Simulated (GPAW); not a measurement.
# Screening of a field by 2H-ScCl2 monolayer, part 2 of 2

Wanted: the out-of-plane polarisability of 2H-ScCl2 monolayer.

GPAW 26.7.0; GPAW, PAW setups; layer in a repeated cell with vacuum, relaxation of atoms and in-plane cell (the session's first sound run).

So far, dipole along the normal (e·Å): step 2 (relaxing the atoms) -3.8e-4; step 3 (plane waves, PBE) 3.5e-4; step 4 (In a field) -0.0525; step 5 (field on) -0.0262.

## 7. In a field

The input, run.py:

```python
import json
import numpy as np
from ase import Atoms
from gpaw import GPAW, PW
from gpaw.external import ConstantElectricField

slab = Atoms(
    ['Cl', 'Sc', 'Cl'],
    positions=[
        [-0.00000, 2.02936, 9.00000],
        [-0.00000, -0.00000, 10.60627],
        [-0.00000, 2.02936, 12.21253]],
    cell=[[3.51496, -0.0, 0.0], [-1.75748, 3.04405, 0.0], [0.0, 0.0, 21.2125]],
    pbc=[True, True, False])

slab.calc = GPAW(mode=PW(400), xc='PBE', kpts={'size': (9, 9, 1), 'gamma': True},
                 occupations={'name': 'fermi-dirac', 'width': 0.05}, nbands='160%',
                 convergence={'density': 1e-05}, maxiter=200,
                 poissonsolver={'dipolelayer': 'xy'},
                 external=ConstantElectricField(0.05, [0, 0, 1]),
                 symmetry={'tolerance': 1e-3}, txt='slab.txt')
result = {}
energy = slab.get_potential_energy()
fermi = slab.calc.get_fermi_level()
v = slab.calc.get_electrostatic_potential().mean((0, 1)) - fermi
n = slab.calc.get_pseudo_density().mean((0, 1))
L = slab.cell[2, 2]
z = np.arange(len(v)) * L / len(v)
low, high = slab.positions[:, 2].min(), slab.positions[:, 2].max()
below, above = np.interp([low - 6.8, high + 6.8], z, v)
slopes = [np.interp(x, z, np.gradient(v, z)) for x in (low - 6.8, high + 6.8)]
eps = np.array([[slab.calc.get_eigenvalues(k, s) for k in range(len(slab.calc.get_ibz_k_points()))]
                for s in range(slab.calc.get_number_of_spins())]) - fermi
top, bottom = eps[eps < 0].max(), eps[eps > 0].min()
dipole = slab.get_dipole_moment()[2]
print(f'energy {energy:.4f} eV, Fermi level {fermi:.4f} eV, dipole {dipole:.5f} e A')
print(f'potential 6.8 A off the faces, from the Fermi level: lower {below:.4f} eV, upper {above:.4f} eV')
print(f'slope of the potential there: lower {slopes[0]:.5f}, upper {slopes[1]:.5f} eV/A')
print(f'nearest levels on the mesh: {top:.4f} and {bottom:.4f} eV')
print('magnetic moment', round(slab.get_magnetic_moment(), 3))
result.update(energy=energy, fermi=fermi, dipole=dipole, below=below, above=above, slopes=slopes, edges=[top, bottom],
              z=z.tolist(), v=v.tolist(), n=n.tolist(), positions=slab.positions.tolist(),
              forces=slab.get_forces(apply_constraint=False).tolist(), moments=slab.get_magnetic_moments().tolist())
json.dump(result, open('result.json', 'w'))
```

Run with:

```sh
$ OMP_NUM_THREADS=1 OPENBLAS_NUM_THREADS=1 python run.py
```

It took 53 s on 1 thread of Intel Xeon Platinum 8559C (Emerald Rapids), shared host; peak memory 0.27 GiB.

The electrostatic potential energy of an electron (without an applied field's), less the Fermi level, planar mean by z:

z (Å), electrostatic potential energy of an electron (without an applied field's), less the Fermi level, planar mean (eV) and a bar from the least value:
```
      0.0        4.2 ##############################
      0.5        4.3 ##############################
      1.0        4.3 ##############################
      1.5        4.3 ##############################
      2.0        4.3 ##############################
      2.5        4.3 ##############################
      3.0        4.3 ##############################
      3.5        4.3 ##############################
      4.0        4.3 ##############################
      4.5        4.3 ##############################
      5.0        4.3 ##############################
      5.5        4.3 ##############################
      6.0        4.3 ##############################
      6.5        4.3 ##############################
      7.0        4.3 ##############################
      7.5        4.1 ##############################
      8.0        2.9 ############################
      8.5       -3.3 ###################
      9.0      -15.8 
      9.5       -6.1 ##############
     10.0       -6.0 ###############
     10.5      -13.3 ####
     11.0       -9.2 ##########
     11.5       -4.4 #################
     12.0      -12.9 ####
     12.5       -9.5 #########
     13.0        1.2 #########################
     13.5        3.6 #############################
     14.0        4.0 ##############################
     14.5        4.1 ##############################
     15.0        4.1 ##############################
     15.5        4.1 ##############################
     16.0        4.1 ##############################
     16.5        4.1 ##############################
     17.0        4.1 ##############################
     17.5        4.1 ##############################
     18.0        4.1 ##############################
     18.5        4.1 ##############################
     19.0        4.1 ##############################
     19.5        4.1 ##############################
     20.0        4.1 ##############################
     20.5        4.1 ##############################
     21.0        4.2 ##############################
```

## 8. In a field

Edit run.py of step 7 so:

```diff
@@ -19,3 +19,3 @@
                  poissonsolver={'dipolelayer': 'xy'},
-                 external=ConstantElectricField(0.05, [0, 0, 1]),
+                 external=ConstantElectricField(0.1, [0, 0, 1]),
                  symmetry={'tolerance': 1e-3}, txt='slab.txt')
```

Wall time 58 s (1 thread); peak memory 0.27 GiB.

Table of electrostatic potential energy of an electron (without an applied field's), less the Fermi level, planar mean by z:

| z (Å) | electrostatic potential energy of an electron (without an applied field's), less the Fermi level, planar mean (eV) |
| --- | --- |
| 0.0 | 4.23 |
| 0.5 | 4.45 |
| 1.0 | 4.45 |
| 1.5 | 4.45 |
| 2.0 | 4.45 |
| 2.5 | 4.45 |
| 3.0 | 4.45 |
| 3.5 | 4.45 |
| 4.0 | 4.45 |
| 4.5 | 4.45 |
| 5.0 | 4.45 |
| 5.5 | 4.45 |
| 6.0 | 4.45 |
| 6.5 | 4.45 |
| 7.0 | 4.41 |
| 7.5 | 4.19 |
| 8.0 | 3.02 |
| 8.5 | -3.19 |
| 9.0 | -15.7 |
| 9.5 | -6.05 |
| 10.0 | -5.93 |
| 10.5 | -13.3 |
| 11.0 | -9.24 |
| 11.5 | -4.41 |
| 12.0 | -13.0 |
| 12.5 | -9.61 |
| 13.0 | 1.10 |
| 13.5 | 3.49 |
| 14.0 | 3.92 |
| 14.5 | 3.99 |
| 15.0 | 4.01 |
| 15.5 | 4.01 |
| 16.0 | 4.01 |
| 16.5 | 4.01 |
| 17.0 | 4.01 |
| 17.5 | 4.01 |
| 18.0 | 4.01 |
| 18.5 | 4.01 |
| 19.0 | 4.01 |
| 19.5 | 4.01 |
| 20.0 | 4.01 |
| 20.5 | 4.01 |
| 21.0 | 4.10 |

The dipole is now 0.0262 e Å, against 3.5e-4 in the run without a field.

## 9. Field on

Edit run.py of step 8 so:

```diff
@@ -19,3 +19,3 @@
                  poissonsolver={'dipolelayer': 'xy'},
-                 external=ConstantElectricField(0.1, [0, 0, 1]),
+                 external=ConstantElectricField(0.2, [0, 0, 1]),
                  symmetry={'tolerance': 1e-3}, txt='slab.txt')
```

It took 55 s on 1 thread; peak memory 0.27 GiB.

Table of electrostatic potential energy of an electron (without an applied field's), less the Fermi level, planar mean by z:

| z (Å) | electrostatic potential energy of an electron (without an applied field's), less the Fermi level, planar mean (eV) |
| --- | --- |
| 0 | 4.23 |
| 1 | 4.68 |
| 2 | 4.68 |
| 3 | 4.68 |
| 4 | 4.68 |
| 5 | 4.68 |
| 6 | 4.68 |
| 7 | 4.63 |
| 8 | 3.22 |
| 9 | -15.6 |
| 10 | -5.89 |
| 11 | -9.27 |
| 12 | -13.1 |
| 13 | 0.907 |
| 14 | 3.70 |
| 15 | 3.79 |
| 16 | 3.79 |
| 17 | 3.79 |
| 18 | 3.79 |
| 19 | 3.79 |
| 20 | 3.79 |
| 21 | 3.97 |

The dipole is now 0.0525 e Å, against 3.5e-4 in the run without a field.

## 10. Field on

Edit run.py of step 9 so:

```diff
@@ -19,3 +19,3 @@
                  poissonsolver={'dipolelayer': 'xy'},
-                 external=ConstantElectricField(0.2, [0, 0, 1]),
+                 external=ConstantElectricField(0.3, [0, 0, 1]),
                  symmetry={'tolerance': 1e-3}, txt='slab.txt')
```

Run time: 61 s. Hardware: 1 thread; peak memory 0.27 GiB.

The dipole is now 0.0787 e Å, against 3.5e-4 in the run without a field.

## 11. The series

The members are put on one axis.

This step: induced dipole against applied field (GPAW 26.7.0).

Dipole along the normal against field:

| field (V/Å) | dipole along the normal (e·Å) |
| --- | --- |
| -0.200 | -0.0525 |
| -0.100 | -0.0262 |
| -0.050 | -0.0131 |
| 0.000 | 3.5e-4 |
| 0.050 | 0.0131 |
| 0.100 | 0.0262 |
| 0.200 | 0.0525 |
| 0.300 | 0.0787 |

## 12. What came out

```
work function, upper and lower face            : 4.230 and 4.235 eV
dipole along the normal                        : 3.5e-4 e Å
induced dipole per field                       : 0.262 e Å per V/Å
out-of-plane polarisability per area, α/(ε0 A) : 4.44 Å
```

What this shows: The field induces 0.262 e Å per V/Å, a polarisable thickness α/(ε0 A) of 4.44 Å beside 3.21 Å between the outermost nuclei. A perfect conductor would give the distance between its two image planes; a dielectric of thickness t gives t(1 - 1/ε). The induced dipole is linear in the field over this range. The small printed dipole stands for a step of -6.0 meV from the lower to the upper face, and the probes find -5.6 meV; values this small are near the numerical noise of both. The cell holds an odd number of electrons, so without spin polarisation it must come out metallic and without a moment, whatever its true state. The layer's cell and atoms come from the relaxation; spin-orbit coupling and temperature are left out.

[Logs are printed without paths, hosts, clocks, repeated set-up lines and the standing remarks that a program may print on its own settings, such as how far it seeks lower states.]

[Hosts, paths, dates, database ids (printed as entryN), source tags and the programs' standing remarks are cut or masked in the printed files.]
